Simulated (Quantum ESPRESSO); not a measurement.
# Ca2Si (Fm-3m): zone-centre phonons

Aim: the zone-centre modes of Ca2Si (Fm-3m).

Calculated with Quantum ESPRESSO 7.5; DFT LDA, scalar-relativistic, plane waves, PseudoDojo norm-conserving pseudopotentials.

**1. Set-up**

It takes space group Fm-3m (No. 225, cubic). The conventional cell has a = 7.170 Å, b = 7.170 Å, c = 7.170 Å, α = 90.00°, β = 90.00°, γ = 90.00°. Ca has 4 Si at 3.10 Å nearest. Si has 8 Ca at 3.10 Å nearest. Farther neighbours are not listed.

Coordinates:

```
Ca Si
1.0
    -3.58523    0.00000    3.58523
     0.00000    3.58523    3.58523
    -3.58523    3.58523    0.00000
Ca Si
2 1
Direct
  0.25000 0.25000 0.25000
  0.75000 0.75000 0.75000
  0.00000 0.00000 0.00000
```

**2. A first look**

A cheap run with smearing and empty bands tells whether the crystal has a gap, which decides between fixed occupations and smearing later on.

The input, probe.in:

```
&control
   calculation = 'scf'
   prefix = 'x'
   outdir = './tmp'
   pseudo_dir = './pseudo'
   tprnfor = .true.
   tstress = .true.
   verbosity = 'high'
/
&system
   ibrav = 2
   celldm(1) = 13.55021625
   nat = 3
   ntyp = 2
   ecutwfc = 79.0
   occupations = 'smearing'
   smearing = 'gaussian'
   degauss = 0.01
/
&electrons
   conv_thr = 1.0d-07
   mixing_beta = 0.7
   electron_maxstep = 100
/
ATOMIC_SPECIES
 Ca     40.0780  Ca.upf
 Si     28.0850  Si.upf
ATOMIC_POSITIONS crystal
 Ca     0.250000000   0.250000000   0.250000000
 Ca     0.750000000   0.750000000   0.750000000
 Si     0.000000000   0.000000000   0.000000000
K_POINTS automatic
 4 4 4 0 0 0
```

Run with:

```console
$ OMP_NUM_THREADS=1 mpirun -n 4 pw.x -nk 4 -in probe.in > probe.out
```

The log of the run:

```text
[banners, grids, parts of the stress and lines that vanish by symmetry left out]
Program PWSCF v.7.5
     bravais-lattice index     =            2
     lattice parameter (alat)  =      13.5502  a.u.
[...]
kinetic-energy cutoff     =      79.0000  Ry
     charge density cutoff     =     316.0000  Ry
     scf convergence threshold =      1.0E-07
[...]
Exchange-correlation= SLA  PW   NOGX NOGC
                           (   1   4   0   0   0   0   0)
[...]
48 Sym. Ops., with inversion, found
[...]
(     0          1          0      )
                  (     0          0          1      )
[...]
(  0.0000000  1.0000000  0.0000000 )
                  (  0.0000000  0.0000000  1.0000000 )
[...]
(     1          0         -1      )
                  (     0          0         -1      )
[...]
(     0          1         -1      )
                  (     0          1          0      )
[...]
( -1.0000000  0.0000000  0.0000000 )
                  (  0.0000000  1.0000000  0.0000000 )
[...]
number of k points=     8  Gaussian smearing, width (Ry)=  0.0100
[...]
End of self-consistent calculation
[...]
the Fermi energy is     5.2132 ev
!    total energy              =    -163.32379675 Ry
[...]
convergence has been achieved in   9 iterations
[...]
atom    1 type  1   force =    -0.00000000   -0.00000000    0.00000000
     atom    2 type  1   force =     0.00000000    0.00000000   -0.00000000
     atom    3 type  2   force =     0.00000000    0.00000000    0.00000000
[...]
Total force =     0.000000     Total SCF correction =     0.000000
[...]
total   stress  (Ry/bohr**3)                   (kbar)     P=      -26.64
[...]
XML data file, charge density, pseudopotentials, collected wavefunctions

   JOB DONE.
```

It took 6.1 s on 4 MPI ranks of Intel Xeon Platinum 8488C (Sapphire Rapids), shared host.

This step gave:

```yaml
volume_per_atom: 30.72 Å³
pressure: -2.664 GPa
gap_on_the_k_mesh: 0.5001 eV
```

A gap of 0.50 eV opens on this mesh, so the crystal is taken as an insulator; the start stands at -2.7 GPa.

**3. Relaxing the cell and atoms**

The relaxation runs at a cutoff a fifth above that of the response, since stress converges more slowly with the basis than frequencies do. Forces and stress are brought to rest with tight thresholds.

The input, relax.in:

```
&control
   calculation = 'vc-relax'
   prefix = 'x'
   outdir = './tmp'
   pseudo_dir = './pseudo'
   tprnfor = .true.
   tstress = .true.
   forc_conv_thr = 2.0d-05
   etot_conv_thr = 1.0d-07
   nstep = 40
/
&system
   ibrav = 2
   celldm(1) = 13.55021625
   nat = 3
   ntyp = 2
   ecutwfc = 95
   occupations = 'fixed'
   nbnd = 14
/
&electrons
   conv_thr = 1.0d-11
   mixing_beta = 0.7
   electron_maxstep = 100
/
&ions
/
&cell
   press_conv_thr = 0.2
/
ATOMIC_SPECIES
 Ca     40.0780  Ca.upf
 Si     28.0850  Si.upf
ATOMIC_POSITIONS crystal
 Ca     0.250000000   0.250000000   0.250000000
 Ca     0.750000000   0.750000000   0.750000000
 Si     0.000000000   0.000000000   0.000000000
K_POINTS automatic
 8 8 8 0 0 0
```

Run with:

```console
$ OMP_NUM_THREADS=1 mpirun -n 4 pw.x -nk 4 -in relax.in > relax.out
```

The log of the run:

```text
[banners, grids, parts of the stress and lines that vanish by symmetry left out]
[banner, memory and clock lines left out]
Program PWSCF v.7.5

[...]
kinetic-energy cutoff     =      95.0000  Ry
     charge density cutoff     =     380.0000  Ry
     scf convergence threshold =      1.0E-11
[...]
energy convergence thresh.=      1.0E-07
     force convergence thresh. =      2.0E-05
     press convergence thresh. =      2.0E-01
     Exchange-correlation= SLA  PW   NOGX NOGC
                           (   1   4   0   0   0   0   0)
[...]
48 Sym. Ops., with inversion, found
[...]
number of k points=    29
[...]
c_bands:  1 eigenvalues not converged
[...]
c_bands:  1 eigenvalues not converged
[...]
End of self-consistent calculation
[...]
highest occupied, lowest unoccupied level (ev):     4.9295    5.4402
!    total energy              =    -163.32490173 Ry
[...]
convergence has been achieved in  15 iterations
[...]
atom    1 type  1   force =     0.00000000    0.00000000    0.00000000
     atom    2 type  1   force =    -0.00000000    0.00000000   -0.00000000
     atom    3 type  2   force =    -0.00000000   -0.00000000   -0.00000000
     Total force =     0.000000     Total SCF correction =     0.000000
[...]
total   stress  (Ry/bohr**3)                   (kbar)     P=      -26.41
[...]
number of bfgs steps    =   0
[...]
CELL_PARAMETERS (alat= 13.55021625)
[...]
ATOMIC_POSITIONS (crystal)
Ca               0.2500000000        0.2500000000        0.2500000000
Ca               0.7500000000        0.7500000000        0.7500000000
Si               0.0000000000       -0.0000000000        0.0000000000
[...]
New effective cutoffs (rho, wfc):  382.71   95.85
[...]
c_bands:  1 eigenvalues not converged
[...]
End of self-consistent calculation
[...]
highest occupied, lowest unoccupied level (ev):     5.0405    5.5322
!    total energy              =    -163.32627737 Ry
[...]
convergence has been achieved in   7 iterations
[...]
atom    1 type  1   force =    -0.00000000    0.00000000   -0.00000000
     atom    2 type  1   force =     0.00000000   -0.00000000    0.00000000
     atom    3 type  2   force =    -0.00000000    0.00000000   -0.00000000
     Total force =     0.000000     Total SCF correction =     0.000000
[...]
total   stress  (Ry/bohr**3)                   (kbar)     P=      -22.08
[...]
number of bfgs steps    =   1
[...]
WARNING: bfgs curvature condition failed, Theta= 0.966
[...]
CELL_PARAMETERS (alat= 13.55021625)
[...]
ATOMIC_POSITIONS (crystal)
Ca               0.2500000000        0.2500000000        0.2500000000
[...]
New effective cutoffs (rho, wfc):  387.94   97.16
[...]
c_bands:  1 eigenvalues not converged
[...]
End of self-consistent calculation
[...]
highest occupied, lowest unoccupied level (ev):     5.2112    5.6730
!    total energy              =    -163.32784339 Ry
[...]
convergence has been achieved in   8 iterations
[...]
atom    1 type  1   force =    -0.00000000    0.00000000    0.00000000
     atom    2 type  1   force =     0.00000000    0.00000000    0.00000000
     atom    3 type  2   force =    -0.00000000   -0.00000000    0.00000000
[...]
End of self-consistent calculation
[...]
highest occupied, lowest unoccupied level (ev):     5.5515    5.9518
!    total energy              =    -163.32905041 Ry
[...]
convergence has been achieved in   8 iterations
[...]
atom    1 type  1   force =    -0.00000000    0.00000000    0.00000000
     atom    2 type  1   force =     0.00000000   -0.00000000   -0.00000000
     atom    3 type  2   force =     0.00000000    0.00000000    0.00000000
     Total force =     0.000000     Total SCF correction =     0.000000
[...]
total   stress  (Ry/bohr**3)                   (kbar)     P=        0.19
[...]
number of bfgs steps    =   4
[...]
CELL_PARAMETERS (alat= 13.55021625)
[...]
ATOMIC_POSITIONS (crystal)
[...]
New effective cutoffs (rho, wfc):  398.10   99.71
[...]
End of self-consistent calculation
[...]
highest occupied, lowest unoccupied level (ev):     5.5474    5.9484
!    total energy              =    -163.32905059 Ry
[...]
convergence has been achieved in   5 iterations
[...]
atom    1 type  1   force =    -0.00000000   -0.00000000   -0.00000000
     atom    2 type  1   force =     0.00000000   -0.00000000    0.00000000
     atom    3 type  2   force =     0.00000000    0.00000000    0.00000000
     Total force =     0.000000     Total SCF correction =     0.000000
[...]
total   stress  (Ry/bohr**3)                   (kbar)     P=       -0.00
[...]
number of bfgs steps    =   5
[...]
small trust_radius: resetting bfgs history
[...]
CELL_PARAMETERS (alat= 13.55021625)
[...]
ATOMIC_POSITIONS (crystal)
[...]
New effective cutoffs (rho, wfc):  398.10   99.71
[...]
End of self-consistent calculation
[...]
highest occupied, lowest unoccupied level (ev):     5.5474    5.9485
!    total energy              =    -163.32905059 Ry
[...]
convergence has been achieved in   2 iterations
[...]
atom    1 type  1   force =    -0.00000000   -0.00000000   -0.00000000
     atom    2 type  1   force =     0.00000000    0.00000000   -0.00000000
     atom    3 type  2   force =     0.00000000    0.00000000   -0.00000000
     Total force =     0.000000     Total SCF correction =     0.000000
[...]
total   stress  (Ry/bohr**3)                   (kbar)     P=       -0.00
[...]
bfgs converged in   7 scf cycles and   6 bfgs steps
[...]
End of BFGS Geometry Optimization
     Final enthalpy           =    -163.3290505858 Ry
     File ./tmp/x.bfgs deleted, as requested
[...]
CELL_PARAMETERS (alat= 13.55021625)
[...]
ATOMIC_POSITIONS (crystal)
[...]
Ca               0.7500000000        0.7500000000        0.7500000000
Si               0.0000000000        0.0000000000       -0.0000000000
[...]
Final scf calculation at the relaxed structure.
[...]
kinetic-energy cutoff     =      95.0000  Ry
     charge density cutoff     =     380.0000  Ry
     scf convergence threshold =      1.0E-13
[...]
press convergence thresh. =      2.0E-01
     Exchange-correlation= SLA  PW   NOGX NOGC
                           (   1   4   0   0   0   0   0)
[...]
48 Sym. Ops., with inversion, found
[...]
number of k points=    29
[...]
c_bands:  2 eigenvalues not converged
[...]
c_bands:  1 eigenvalues not converged
[...]
End of self-consistent calculation
[...]
highest occupied, lowest unoccupied level (ev):     5.5474    5.9485
!    total energy              =    -163.32904850 Ry
[...]
convergence has been achieved in  16 iterations
[...]
atom    1 type  1   force =    -0.00000000   -0.00000000   -0.00000000
     atom    2 type  1   force =    -0.00000000    0.00000000    0.00000000
     atom    3 type  2   force =     0.00000000    0.00000000   -0.00000000
     Total force =     0.000000     Total SCF correction =     0.000000
[...]
total   stress  (Ry/bohr**3)                   (kbar)     P=       -0.00
[...]
XML data file, charge density, pseudopotentials, collected wavefunctions
```

It took 1.9 min on 4 MPI ranks.

Relaxation path:

```
step  energy less that of the first step (eV)  largest force (eV/Å)  pressure (GPa)  volume (Å³)
   1                                   0.0000                0.0000           -2.64        92.17
   2                                  -0.0187                0.0000           -2.21        90.93
   3                                  -0.0400                0.0000           -1.51        89.10
   4                                  -0.0557                0.0000           -0.33        86.40
   5                                  -0.0564                0.0000            0.02        85.67
   6                                  -0.0564                0.0000            0.00        85.71
   7                                  -0.0564                0.0000            0.00        85.71
   8                                  -0.0564                0.0000            0.00        85.71
```

```
conventional cell, symmetrised  before  after  change
                         a (Å)   7.170  6.999  -2.4 %
                         b (Å)   7.170  6.999  -2.4 %
                         c (Å)   7.170  6.999  -2.4 %
              volume (Å³/atom)   30.72  28.57  -7.0 %
```

Final coordinates:

```
CELL_PARAMETERS angstrom
-3.49950 0.00000 3.49950
0.00000 3.49950 3.49950
-3.49950 3.49950 0.00000
ATOMIC_POSITIONS crystal
Ca 0.25000 0.25000 0.25000
Ca 0.75000 0.75000 0.75000
Si 0.00000 0.00000 0.00000
```

The last row of the table of steps is pw.x's closing run on a basis chosen anew for the final cell, so its energy can jump.

This step gave:

* volume per atom: 28.57 Å³
* pressure: 0 GPa
* gap on the k-mesh: 0.4011 eV

The volume changes by -7.0 % from the cell with which this run began.

**4. Self-consistent run for the response**

Perturbation theory inherits every error of the wavefunctions, so the threshold is set near the limit of the arithmetic. With a gap, occupations are fixed, which also allows the response to an electric field.

The input, scf.in:

```
&control
   calculation = 'scf'
   prefix = 'x'
   outdir = './tmp'
   pseudo_dir = './pseudo'
   tprnfor = .true.
   tstress = .true.
/
&system
   ibrav = 2
   celldm(1) = 13.22620893
   nat = 3
   ntyp = 2
   ecutwfc = 79.0
   occupations = 'fixed'
   nbnd = 14
/
&electrons
   conv_thr = 1.0d-12
   mixing_beta = 0.7
   electron_maxstep = 100
/
ATOMIC_SPECIES
 Ca     40.0780  Ca.upf
 Si     28.0850  Si.upf
ATOMIC_POSITIONS crystal
 Ca     0.250000000   0.250000000   0.250000000
 Ca     0.750000000   0.750000000   0.750000000
 Si     0.000000000   0.000000000   0.000000000
K_POINTS automatic
 8 8 8 0 0 0
```

Run with:

```console
$ OMP_NUM_THREADS=1 mpirun -n 4 pw.x -nk 4 -in scf.in > scf.out
```

The log of the run:

```text
[banners, grids, parts of the stress and lines that vanish by symmetry left out]
[banner, memory and clock lines left out]
Program PWSCF v.7.5

[...]
kinetic-energy cutoff     =      79.0000  Ry
     charge density cutoff     =     316.0000  Ry
     scf convergence threshold =      1.0E-12
[...]
Exchange-correlation= SLA  PW   NOGX NOGC
                           (   1   4   0   0   0   0   0)
[...]
48 Sym. Ops., with inversion, found
[...]
number of k points=    29
[...]
c_bands:  1 eigenvalues not converged
[...]
c_bands:  1 eigenvalues not converged
     c_bands:  1 eigenvalues not converged
[...]
End of self-consistent calculation
[...]
highest occupied, lowest unoccupied level (ev):     5.5474    5.9485
!    total energy              =    -163.32903026 Ry
[...]
convergence has been achieved in  15 iterations
[...]
atom    1 type  1   force =     0.00000000    0.00000000   -0.00000000
     atom    2 type  1   force =    -0.00000000   -0.00000000    0.00000000
     atom    3 type  2   force =     0.00000000    0.00000000    0.00000000
     Total force =     0.000000     Total SCF correction =     0.000000
[...]
total   stress  (Ry/bohr**3)                   (kbar)     P=       -0.01
[...]
XML data file, charge density, pseudopotentials, collected wavefunctions
```

Wall time 19 s (4 MPI ranks).

This step gave:

* pressure: -0.001 GPa

The cell stands at -0.001 GPa, close enough for phonons.

(Part 1 of 4 ends here.)

[Host names and launcher messages were left out of these logs when they were recorded.]

[Logs are printed without paths, hosts, clocks, repeated set-up lines and the standing remarks that a program may print on its own settings, such as how far it seeks lower states.]

[Hosts, paths, dates, database ids (printed as entryN), source tags and the programs' standing remarks are cut or masked in the printed files.]
